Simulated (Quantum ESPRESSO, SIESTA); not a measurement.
## zincblende GaP: electronic free energy of the static lattice less the lowest against volume, fitted and tested on a withheld row

System: zincblende GaP, 1 Ga and 1 P in the cell, space group F-43m.

Method: Kohn-Sham DFT, PBEsol, GBRV 1.5 ultrasoft pseudopotentials, plane waves (Quantum ESPRESSO 7.5). Settings shared by all rows: setting pp gbrv-pbesol-1.5, setting xc PBEsol, setting ecut 45, setting ecutrho 270, setting stress on, setting alpha 0.7, setting mix plain, setting width 0.01, setting sym 1, setting ε 1.00e-8, setting k (7, 7, 7), 7×7×7 k-mesh.

Each row is one run; the cell is scaled evenly and the fractional positions agree within 0.0002.

Computed values, one withheld (times on 2 MPI ranks of AMD EPYC 7B13 (Zen 3), shared host):

| volume (Å³/atom) | electronic free energy of the static lattice less the lowest (meV/atom) | time |
| --- | --- | --- |
| 19.238 | 11.07 | 6 s |
| 19.656 | 2.97 | 6.4 s |
| 20.074 | 0.00 | 6.2 s |
| 20.492 | 1.78 | 6.3 s |
| 20.911 | 7.78 | 6.4 s |
| 21.329 | 17.34 | 6.4 s |
| 21.747 | ? | 6.5 s |
| 22.165 | 46.22 | 7 s |
| 22.583 | 64.68 | 7.3 s |

**Question.** What electronic free energy of the static lattice less the lowest should the row at volume = 21.747 Å³/atom hold? Fit a suitable law to the other rows.

**Law.** Energy against volume follows the Birch–Murnaghan form, which is a polynomial in the Eulerian strain: third order, a cubic in t = (V/20.911)^(−2/3) − 1. In symbols, E = c0 + c1 t + c2 t² + c3 t³, with electronic free energy of the static lattice less the lowest in meV/atom.

**Fit.** Least squares on 8 rows gives c0 = 7.7378, c1 = -589.659, c2 = 11155.8 and c3 = 3193.29.

| volume (Å³/atom) | t | computed | fit | computed − fit |
| --- | --- | --- | --- | --- |
| 19.238 | 0.057166 | 11.07 | 11.083 | -0.013 |
| 19.656 | 0.042125 | 2.97 | 2.933 | 0.037 |
| 20.074 | 0.027607 | 0.00 | 0.029 | -0.029 |
| 20.492 | 0.013585 | 1.78 | 1.794 | -0.014 |
| 20.911 | 0 | 7.78 | 7.738 | 0.042 |
| 21.329 | -0.013108 | 17.34 | 17.377 | -0.037 |
| 22.165 | -0.038082 | 46.22 | 46.195 | 0.025 |
| 22.583 | -0.049989 | 64.68 | 64.692 | -0.012 |

The slope vanishes at t = 0.02614, so the minimum lies at V = 20.911 × (1 + t)^(−3/2) = 20.12 Å³/atom. There B = V d²E/dV² = (4/9)(1 + t)² (d²E/dt²) / V = 85 GPa.

**Prediction.** At volume = 21.747 Å³/atom, t = -0.025795, so the law predicts 30.316 meV/atom. The computed value is 30.31 meV/atom, within one unit of its last digit of the prediction. The row lies between fitted rows, so this is an interpolation. The miss is of the size of the rounding of the printed values.

[Hosts, paths, dates, database ids (printed as entryN), source tags and the programs' standing remarks are cut or masked in the printed files.]
